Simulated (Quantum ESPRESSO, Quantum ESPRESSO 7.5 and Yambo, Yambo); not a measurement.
# Quasiparticle gap of BiP (buckled honeycomb monolayer) in Yambo

Aim: the G0W0 gap of BiP (buckled honeycomb monolayer) on PBE with spin-orbit coupling, step by step.

Calculated with Quantum ESPRESSO 7.5 and Yambo 5.3.0; PBE and many-body steps on it, plane waves.

## Step 1: The structure

The cell holds 2 atoms: 1 P and 1 Bi. Cell: a = 3.888 Å, b = 3.888 Å, c = 14.000 Å, α = 90.0°, β = 90.0°, γ = 120.0°. Vacuum lies along c.

The structure was relaxed with PBE. The runs that relaxed it are not among those shown.

## Step 2: Ground state

This step: Quantum ESPRESSO 7.5; DFT, PBE with spin-orbit coupling, plane waves, norm-conserving pseudopotentials.

The ground-state density comes first.

File pw.in:

```
&control
  calculation = 'scf'
  prefix = 'x'
  outdir = 'o'
  pseudo_dir = 'pseudo'
/
&system
  ibrav = 0
  nat = 2
  ntyp = 2
  ecutwfc = 76.0
  nbnd = 38
  force_symmorphic = .true.
  noncolin = .true.
  lspinorb = .true.
/
&electrons
  conv_thr = 1e-10
  electron_maxstep = 80
  mixing_beta = 0.5
/
ATOMIC_SPECIES
  P 30.974 P.upf
  Bi 208.98 Bi.upf
CELL_PARAMETERS angstrom
  3.8880174060 -0.0000000000 0.0000000000
  -1.9440087030 3.3671218440 0.0000000000
  0.0000000000 0.0000000000 14.0000000000
ATOMIC_POSITIONS crystal
  P 0.3333333333 0.6666666667 0.4472478389
  Bi 0.6666666667 0.3333333333 0.5527521611
K_POINTS automatic
  9 9 1 0 0 0
```

Command:

```bash
$ OMP_NUM_THREADS=1 mpirun -n 4 pw.x -nk 4 -in pw.in > pw.out
```

Log:

```text
Program PWSCF v.7.5 starts

     This program is part of the open-source Quantum ESPRESSO suite
     for quantum simulation of materials; please cite
         "P. Giannozzi et al., J. Phys.:Condens. Matter 21 395502 (2009);
         "P. Giannozzi et al., J. Phys.:Condens. Matter 29 465901 (2017);
         "P. Giannozzi et al., J. Chem. Phys. 152 154105 (2020);
     in publications or presentations arising from this work. More details at
     Message from routine setup:
     using ibrav=0 with symmetry is DISCOURAGED, use correct ibrav instead

     G-vector sticks info

     bravais-lattice index     =            0
     lattice parameter (alat)  =       7.3473  a.u.
     unit-cell volume          =    1236.8347 (a.u.)^3
     number of atoms/cell      =            2
     number of atomic types    =            2
     number of electrons       =        28.00
     number of Kohn-Sham states=           38
     kinetic-energy cutoff     =      76.0000  Ry
     charge density cutoff     =     304.0000  Ry
     scf convergence threshold =      1.0E-10
     mixing beta               =       0.5000
     number of iterations used =            8  plain     mixing
     Exchange-correlation= PBE
                           (   1   4   3   4   0   0   0)
     Non magnetic calculation with spin-orbit

     celldm(1)=   7.347288  celldm(2)=   0.000000  celldm(3)=   0.000000
     celldm(4)=   0.000000  celldm(5)=   0.000000  celldm(6)=   0.000000

     crystal axes: (cart. coord. in units of alat)
               a(1) = (   1.000000  -0.000000   0.000000 )
               a(2) = (  -0.500000   0.866025   0.000000 )
               a(3) = (   0.000000   0.000000   3.600807 )

     reciprocal axes: (cart. coord. in units 2 pi/alat)
               b(1) = (  1.000000  0.577350 -0.000000 )
               b(2) = (  0.000000  1.154701 -0.000000 )
               b(3) = ( -0.000000 -0.000000  0.277716 )
     Pseudo is Norm-conserving + core correction, Zval =  5.0
     Generated using ONCVPSP code by D. R. Hamann
     Using radial grid of 1298 points, 10 beta functions with:
     Pseudo is Norm-conserving + core correction, Zval = 23.0
     Generated using ONCVPSP code by D. R. Hamann
     Using radial grid of 1562 points, 10 beta functions with:
     P                 5.00    30.97400     P ( 1.00)
     Bi               23.00   208.98000     Bi( 1.00)

      6 Sym. Ops. (no inversion) found

   Cartesian axes

     site n.     atom                  positions (alat units)
         1        P      tau(   1) = (  -0.0000000   0.5773503   1.6104531  )
         2        Bi     tau(   2) = (   0.5000000   0.2886751   1.9903538  )

     number of k points=    12
                       cart. coord. in units 2pi/alat
        k(    1) = (   0.0000000   0.0000000   0.0000000), wk =   0.0123457
        k(    2) = (   0.0000000   0.1283001   0.0000000), wk =   0.0740741
        k(    3) = (   0.0000000   0.2566001   0.0000000), wk =   0.0740741
        k(    4) = (   0.0000000   0.3849002   0.0000000), wk =   0.0740741
        k(    5) = (   0.0000000   0.5132002   0.0000000), wk =   0.0740741
        k(    6) = (   0.1111111   0.1924501   0.0000000), wk =   0.0740741
        k(    7) = (   0.1111111   0.3207501   0.0000000), wk =   0.1481481
        k(    8) = (   0.1111111   0.4490502   0.0000000), wk =   0.1481481
        k(    9) = (   0.1111111   0.5773503   0.0000000), wk =   0.0740741
        k(   10) = (   0.2222222   0.3849002   0.0000000), wk =   0.0740741
        k(   11) = (   0.2222222   0.5132002   0.0000000), wk =   0.1481481
        k(   12) = (   0.3333333   0.5773503   0.0000000), wk =   0.0246914

     Dense  grid:   110769 G-vectors     FFT dimensions: (  45,  45, 150)

     Initial potential from superposition of free atoms

     starting charge      27.9988, renormalised to      28.0000
     Starting wfcs are   34 randomized atomic wfcs +    4 random wfcs

     per-process dynamical memory:   184.1 Mb

     Self-consistent Calculation

     iteration #  1     ecut=    76.00 Ry     beta= 0.50

     Threshold (ethr) on eigenvalues was too large:
     Diagonalizing with lowered threshold

     total energy              =    -478.75542997 Ry
     estimated scf accuracy    <       0.14880703 Ry

     iteration #  2     ecut=    76.00 Ry     beta= 0.50

     total energy              =    -478.74117758 Ry
     estimated scf accuracy    <       0.61039059 Ry

     iteration #  3     ecut=    76.00 Ry     beta= 0.50

     total energy              =    -478.82258838 Ry
     estimated scf accuracy    <       0.00464447 Ry

     iteration #  4     ecut=    76.00 Ry     beta= 0.50

     total energy              =    -478.82311110 Ry
     estimated scf accuracy    <       0.00036817 Ry

     iteration #  5     ecut=    76.00 Ry     beta= 0.50

     total energy              =    -478.82314603 Ry
     estimated scf accuracy    <       0.00002547 Ry

     iteration #  6     ecut=    76.00 Ry     beta= 0.50

     total energy              =    -478.82314837 Ry
     estimated scf accuracy    <       0.00000130 Ry

     iteration #  7     ecut=    76.00 Ry     beta= 0.50

     total energy              =    -478.82314866 Ry
     estimated scf accuracy    <       0.00000027 Ry

     iteration #  8     ecut=    76.00 Ry     beta= 0.50

     total energy              =    -478.82314872 Ry
     estimated scf accuracy    <       0.00000002 Ry

     iteration #  9     ecut=    76.00 Ry     beta= 0.50

     total energy              =    -478.82314872 Ry
     estimated scf accuracy    <          3.8E-09 Ry

     iteration # 10     ecut=    76.00 Ry     beta= 0.50

     total energy              =    -478.82314873 Ry
     estimated scf accuracy    <          7.8E-10 Ry

     iteration # 11     ecut=    76.00 Ry     beta= 0.50

     End of self-consistent calculation

          k = 0.0000 0.0000 0.0000 ( 13843 PWs)   bands (ev):

  -152.8787-152.8787-109.4662-109.4662 -84.8481 -84.8481 -84.8149 -84.8149
   -24.5104 -24.5104 -24.4550 -24.4550 -21.5552 -21.5552 -21.4894 -21.4894
   -21.4740 -21.4740 -13.3143 -13.3143  -7.7663  -7.7663  -1.7232  -1.7232
    -0.8973  -0.8973  -0.6882  -0.6882   0.5173   0.5173   2.1293   2.1293
     3.3435   3.3435   3.7030   3.7030   4.2797   4.2797

          k = 0.0000 0.1283 0.0000 ( 13825 PWs)   bands (ev):

  -152.8787-152.8787-109.4662-109.4662 -84.8481 -84.8481 -84.8149 -84.8149
   -24.5090 -24.5089 -24.4558 -24.4539 -21.5530 -21.5518 -21.4914 -21.4912
   -21.4733 -21.4708 -13.1775 -13.1627  -7.7940  -7.7599  -2.5095  -1.9586
    -1.4547  -1.2375  -0.9372  -0.9315   1.1010   1.1201   1.9297   2.4110
     3.2293   3.3176   3.8998   3.9083   4.4378   4.4534

          k = 0.0000 0.2566 0.0000 ( 13822 PWs)   bands (ev):

  -152.8787-152.8787-109.4662-109.4662 -84.8482 -84.8482 -84.8149 -84.8149
   -24.5054 -24.5052 -24.4561 -24.4530 -21.5478 -21.5448 -21.4954 -21.4944
   -21.4685 -21.4654 -12.7616 -12.7333  -7.9547  -7.8932  -3.6989  -3.0523
    -1.9735  -1.6605  -1.1324  -0.9960   0.7137   0.9939   2.2709   3.0385
     3.3132   3.5419   4.3769   4.3957   4.8493   4.8609

          k = 0.0000 0.3849 0.0000 ( 13828 PWs)   bands (ev):

     [... further k-points ...]

     highest occupied, lowest unoccupied level (ev):    -0.6882    0.5055

!    total energy              =    -478.82314873 Ry
     estimated scf accuracy    <          2.7E-11 Ry

     The total energy is the sum of the following terms:
     one-electron contribution =    -905.57611106 Ry
     hartree contribution      =     437.79727842 Ry
     xc contribution           =     -75.50219986 Ry
     ewald contribution        =      64.45788378 Ry

     convergence has been achieved in  11 iterations

     XML data file, charge density, pseudopotentials, collected wavefunctions

=------------------------------------------------------------------------------=
   JOB DONE.
=------------------------------------------------------------------------------=
```

It took 89 s on 4 MPI ranks of Arm Neoverse V1, shared host; peak memory 1.3 GiB; 5.9 min of CPU time.

This step gave:

```
total energy               : -6514.7208 eV
gap                        : 1.194 eV
k of the valence top       : 0, 0, 0
k of the conduction bottom : 0, 0.3333, 0
least direct gap           : 1.206 eV
```

The gap is indirect, with the least direct gap 0.012 eV higher.

## Step 3: Bands along the symmetry lines

The cheap functional maps the bands first; the places of the edges decide which points the dearer methods must see.

File pw.in:

```
&control
  calculation = 'bands'
  prefix = 'x'
  outdir = 'o'
  pseudo_dir = 'pseudo'
/
&system
  ibrav = 0
  nat = 2
  ntyp = 2
  ecutwfc = 76.0
  nbnd = 40
  force_symmorphic = .true.
  noncolin = .true.
  lspinorb = .true.
/
&electrons
  conv_thr = 1e-9
  electron_maxstep = 80
  diago_full_acc = .true.
  diago_thr_init = 5e-6
/
ATOMIC_SPECIES
  P 30.974 P.upf
  Bi 208.98 Bi.upf
CELL_PARAMETERS angstrom
  3.8880174060 -0.0000000000 0.0000000000
  -1.9440087030 3.3671218440 0.0000000000
  0.0000000000 0.0000000000 14.0000000000
ATOMIC_POSITIONS crystal
  P 0.3333333333 0.6666666667 0.4472478389
  Bi 0.6666666667 0.3333333333 0.5527521611
K_POINTS crystal
  25
  0.00000000 0.00000000 0.00000000 1
  0.06250000 0.00000000 0.00000000 1
  0.12500000 0.00000000 0.00000000 1
  0.18750000 0.00000000 0.00000000 1
  0.25000000 0.00000000 0.00000000 1
  0.31250000 0.00000000 0.00000000 1
  0.37500000 0.00000000 0.00000000 1
  0.43750000 0.00000000 0.00000000 1
  0.50000000 0.00000000 0.00000000 1
  0.47916667 0.04166667 0.00000000 1
  0.45833333 0.08333333 0.00000000 1
  0.43750000 0.12500000 0.00000000 1
  0.41666666 0.16666666 0.00000000 1
  0.39583333 0.20833333 0.00000000 1
  0.37500000 0.25000000 0.00000000 1
  0.35416666 0.29166666 0.00000000 1
  0.33333333 0.33333333 0.00000000 1
  0.29166666 0.29166666 0.00000000 1
  0.25000000 0.25000000 0.00000000 1
  0.20833333 0.20833333 0.00000000 1
  0.16666666 0.16666666 0.00000000 1
  0.12500000 0.12500000 0.00000000 1
  0.08333333 0.08333333 0.00000000 1
  0.04166667 0.04166667 0.00000000 1
  0.00000000 0.00000000 0.00000000 1
```

Log:

```text
[banner, memory and clock lines left out]
Program PWSCF v.7.5 starts

     Atomic positions and unit cell read from directory:
     o/x.save/

     Message from routine setup:
     using ibrav=0 with symmetry is DISCOURAGED, use correct ibrav instead

     G-vector sticks info

     bravais-lattice index     =            0
     lattice parameter (alat)  =       7.3473  a.u.
     unit-cell volume          =    1236.8347 (a.u.)^3
     number of atoms/cell      =            2
     number of atomic types    =            2
     number of electrons       =        28.00
     number of Kohn-Sham states=           40
     kinetic-energy cutoff     =      76.0000  Ry
     charge density cutoff     =     304.0000  Ry
     Exchange-correlation= PBE
                           (   1   4   3   4   0   0   0)
     Non magnetic calculation with spin-orbit

     celldm(1)=   7.347288  celldm(2)=   0.000000  celldm(3)=   0.000000
     celldm(4)=   0.000000  celldm(5)=   0.000000  celldm(6)=   0.000000

     crystal axes: (cart. coord. in units of alat)
               a(1) = (   1.000000  -0.000000   0.000000 )
               a(2) = (  -0.500000   0.866025   0.000000 )
               a(3) = (   0.000000   0.000000   3.600807 )

     reciprocal axes: (cart. coord. in units 2 pi/alat)
               b(1) = (  1.000000  0.577350 -0.000000 )
               b(2) = (  0.000000  1.154701 -0.000000 )
               b(3) = ( -0.000000 -0.000000  0.277716 )
     Pseudo is Norm-conserving + core correction, Zval =  5.0
     Generated using ONCVPSP code by D. R. Hamann
     Using radial grid of 1298 points, 10 beta functions with:
     Pseudo is Norm-conserving + core correction, Zval = 23.0
     Generated using ONCVPSP code by D. R. Hamann
     Using radial grid of 1562 points, 10 beta functions with:
     P                 5.00    30.97400     P ( 1.00)
     Bi               23.00   208.98000     Bi( 1.00)

      6 Sym. Ops. (no inversion) found

   Cartesian axes

     site n.     atom                  positions (alat units)
         1        P      tau(   1) = (  -0.0000000   0.5773503   1.6104531  )
         2        Bi     tau(   2) = (   0.5000000   0.2886751   1.9903538  )

     number of k points=    25
                       cart. coord. in units 2pi/alat
        k(    1) = (   0.0000000   0.0000000   0.0000000), wk =   0.0400000
        k(    2) = (   0.0625000   0.0360844   0.0000000), wk =   0.0400000
        k(    3) = (   0.1250000   0.0721688   0.0000000), wk =   0.0400000
[...]
[... 13 further rows ...]
        k(   24) = (   0.0416667   0.0721688   0.0000000), wk =   0.0400000
        k(   25) = (   0.0000000   0.0000000   0.0000000), wk =   0.0400000

     Dense  grid:   110769 G-vectors     FFT dimensions: (  45,  45, 150)

     The potential is recalculated from file :
     o/x.save/charge-density

     Starting wfcs are   34 randomized atomic wfcs +    6 random wfcs

     Band Structure Calculation

     End of band structure calculation

          k = 0.0000 0.0000 0.0000 ( 13843 PWs)   bands (ev):

  -152.8787-152.8787-109.4663-109.4663 -84.8481 -84.8481 -84.8149 -84.8149
   -24.5105 -24.5105 -24.4550 -24.4550 -21.5552 -21.5552 -21.4895 -21.4895
   -21.4741 -21.4741 -13.3143 -13.3143  -7.7663  -7.7663  -1.7232  -1.7232
    -0.8973  -0.8973  -0.6882  -0.6882   0.5173   0.5173   2.1292   2.1292
[...]
k = 0.0625 0.0361 0.0000 ( 13831 PWs)   bands (ev):

  -152.8787-152.8787-109.4663-109.4663 -84.8481 -84.8481 -84.8149 -84.8149
[...]
k = 0.1250 0.0722 0.0000 ( 13833 PWs)   bands (ev):

  -152.8787-152.8787-109.4663-109.4663 -84.8481 -84.8481 -84.8149 -84.8149
[...]
k = 0.0417 0.0722 0.0000 ( 13823 PWs)   bands (ev):

  -152.8787-152.8787-109.4663-109.4663 -84.8481 -84.8481 -84.8149 -84.8149
[...]
k = 0.0000 0.0000 0.0000 ( 13843 PWs)   bands (ev):

  -152.8787-152.8787-109.4663-109.4663 -84.8481 -84.8481 -84.8149 -84.8149
[...]
-0.8973  -0.8973  -0.6882  -0.6882   0.5173   0.5173   2.1292   2.1292
     3.3435   3.3435   3.7029   3.7029   4.2797   4.2797   5.7934   5.7934

     XML data file, pseudopotentials, collected wavefunctions
```

The job ended after 55 s (4 MPI ranks; peak memory 0.83 GiB).

This step gave:

- gap: 1.180 eV
- k of the valence top: 0, 0, 0
- k of the conduction bottom: 0.3125, 0, 0
- least direct gap: 1.206 eV

The gap is 1.180 eV, −0.014 eV from the run before at this level.

The electronic bands at the labelled points (eV, zero at the top of the highest filled band):

```csv
point,band 25,band 26,band 27,band 28,band 29,band 30,band 31,band 32
Γ,-0.21,-0.21,0.00,0.00,1.21,1.21,2.82,2.82
halfway,-1.40,-1.09,-0.52,-0.34,1.29,1.60,3.03,3.80
M,-1.87,-1.87,-1.29,-1.29,1.62,1.62,2.87,2.87
halfway,-2.61,-1.95,-1.51,-1.36,1.98,2.31,2.88,3.47
K,-2.50,-1.76,-1.71,-1.58,1.56,2.03,3.15,3.84
halfway,-2.35,-1.72,-0.64,-0.37,1.96,2.33,2.77,3.36
Γ,-0.21,-0.21,0.00,0.00,1.21,1.21,2.82,2.82
```

## Step 4: Empty states on the mesh, 6×6×1 mesh, 132 bands

The sums over transitions need many empty states on a uniform mesh; this step solves for them.

File pw.in:

```
&control
  calculation = 'nscf'
  prefix = 'x'
  outdir = 'o'
  pseudo_dir = 'pseudo'
/
&system
  ibrav = 0
  nat = 2
  ntyp = 2
  ecutwfc = 76.0
  nbnd = 132
  force_symmorphic = .true.
  noncolin = .true.
  lspinorb = .true.
/
&electrons
  conv_thr = 1e-9
  electron_maxstep = 80
  diago_full_acc = .true.
  diago_thr_init = 5e-6
/
ATOMIC_SPECIES
  P 30.974 P.upf
  Bi 208.98 Bi.upf
CELL_PARAMETERS angstrom
  3.8880174060 -0.0000000000 0.0000000000
  -1.9440087030 3.3671218440 0.0000000000
  0.0000000000 0.0000000000 14.0000000000
ATOMIC_POSITIONS crystal
  P 0.3333333333 0.6666666667 0.4472478389
  Bi 0.6666666667 0.3333333333 0.5527521611
K_POINTS automatic
  6 6 1 0 0 0
```

Log:

```text
[banner, memory and clock lines left out]
Program PWSCF v.7.5 starts

     Atomic positions and unit cell read from directory:
     o/x.save/

     Message from routine setup:
     using ibrav=0 with symmetry is DISCOURAGED, use correct ibrav instead

     G-vector sticks info

     bravais-lattice index     =            0
     lattice parameter (alat)  =       7.3473  a.u.
     unit-cell volume          =    1236.8347 (a.u.)^3
     number of atoms/cell      =            2
     number of atomic types    =            2
     number of electrons       =        28.00
     number of Kohn-Sham states=          132
     kinetic-energy cutoff     =      76.0000  Ry
     charge density cutoff     =     304.0000  Ry
     Exchange-correlation= PBE
                           (   1   4   3   4   0   0   0)
     Non magnetic calculation with spin-orbit

     celldm(1)=   7.347288  celldm(2)=   0.000000  celldm(3)=   0.000000
     celldm(4)=   0.000000  celldm(5)=   0.000000  celldm(6)=   0.000000

     crystal axes: (cart. coord. in units of alat)
               a(1) = (   1.000000  -0.000000   0.000000 )
               a(2) = (  -0.500000   0.866025   0.000000 )
               a(3) = (   0.000000   0.000000   3.600807 )

     reciprocal axes: (cart. coord. in units 2 pi/alat)
               b(1) = (  1.000000  0.577350 -0.000000 )
               b(2) = (  0.000000  1.154701 -0.000000 )
               b(3) = ( -0.000000 -0.000000  0.277716 )
     Pseudo is Norm-conserving + core correction, Zval =  5.0
     Generated using ONCVPSP code by D. R. Hamann
     Using radial grid of 1298 points, 10 beta functions with:
     Pseudo is Norm-conserving + core correction, Zval = 23.0
     Generated using ONCVPSP code by D. R. Hamann
     Using radial grid of 1562 points, 10 beta functions with:
     P                 5.00    30.97400     P ( 1.00)
     Bi               23.00   208.98000     Bi( 1.00)

      6 Sym. Ops. (no inversion) found

   Cartesian axes

     site n.     atom                  positions (alat units)
         1        P      tau(   1) = (  -0.0000000   0.5773503   1.6104531  )
         2        Bi     tau(   2) = (   0.5000000   0.2886751   1.9903538  )

     number of k points=     7
                       cart. coord. in units 2pi/alat
        k(    1) = (   0.0000000   0.0000000   0.0000000), wk =   0.0277778
        k(    2) = (   0.0000000   0.1924501   0.0000000), wk =   0.1666667
        k(    3) = (   0.0000000   0.3849002   0.0000000), wk =   0.1666667
        k(    4) = (   0.0000000  -0.5773503   0.0000000), wk =   0.0833333
        k(    5) = (   0.1666667   0.2886751   0.0000000), wk =   0.1666667
        k(    6) = (   0.1666667   0.4811252   0.0000000), wk =   0.3333333
        k(    7) = (   0.3333333   0.5773503   0.0000000), wk =   0.0555556

     Dense  grid:   110769 G-vectors     FFT dimensions: (  45,  45, 150)

     The potential is recalculated from file :
     o/x.save/charge-density

     Starting wfcs are   34 randomized atomic wfcs +   98 random wfcs

     Band Structure Calculation

     End of band structure calculation

          k = 0.0000 0.0000 0.0000 ( 13843 PWs)   bands (ev):

  -152.8787-152.8787-109.4663-109.4663 -84.8481 -84.8481 -84.8149 -84.8149
   -24.5105 -24.5105 -24.4550 -24.4550 -21.5552 -21.5552 -21.4895 -21.4895
   -21.4741 -21.4741 -13.3143 -13.3143  -7.7663  -7.7663  -1.7232  -1.7232
    -0.8973  -0.8973  -0.6882  -0.6882   0.5173   0.5173   2.1292   2.1292
[...]
[... 5 further rows ...]
[...]
23.5383  23.5384  23.7711  23.7775

          k = 0.0000 0.1925 0.0000 ( 13823 PWs)   bands (ev):

  -152.8787-152.8787-109.4663-109.4663 -84.8481 -84.8481 -84.8149 -84.8149
[...]
[... 5 further rows ...]
[...]
23.0714  23.0923  23.3899  23.3938

          k = 0.0000 0.3849 0.0000 ( 13828 PWs)   bands (ev):

  -152.8787-152.8787-109.4663-109.4663 -84.8482 -84.8482 -84.8150 -84.8150
[...]
14.4306  14.4669  14.7191  14.7643  14.8436  14.8580  15.7316  15.7776
     [... 5 further rows ...]
    22.9543  23.0028  23.4862  23.4944  23.6367  23.6577  23.7020  23.7767
    24.0992  24.2490  24.6641  24.6677

          k = 0.0000-0.5774 0.0000 ( 13836 PWs)   bands (ev):

     [... further k-points ...]

     highest occupied, lowest unoccupied level (ev):    -0.6882    0.5055

     XML data file, pseudopotentials, collected wavefunctions
```

Elapsed: 1.8 min, on 4 MPI ranks; peak memory 1.6 GiB; 7.3 min of CPU time.

This step gave:

* gap: 1.194 eV
* k of the valence top: 0, 0, 0
* k of the conduction bottom: 0, 0.3333, 0
* least direct gap: 1.206 eV
* k points computed: 7
* lowest point of the top converged band, above the valence top: 24.08 eV

On this mesh the gap is 1.194 eV.

[end of part 1 of 2]

[Paths, hosts, dates, memory and timing lines, banners, echoed tables and standing remarks are left out of the program output.]

[Logs are printed without paths, hosts, clocks, repeated set-up lines and the standing remarks that a program may print on its own settings, such as how far it seeks lower states.]

[Runs of the session that timed out or met a known fault of the program may be left out.]

[Hosts, paths, dates, database ids (printed as entryN), source tags and the programs' standing remarks are cut or masked in the printed files.]
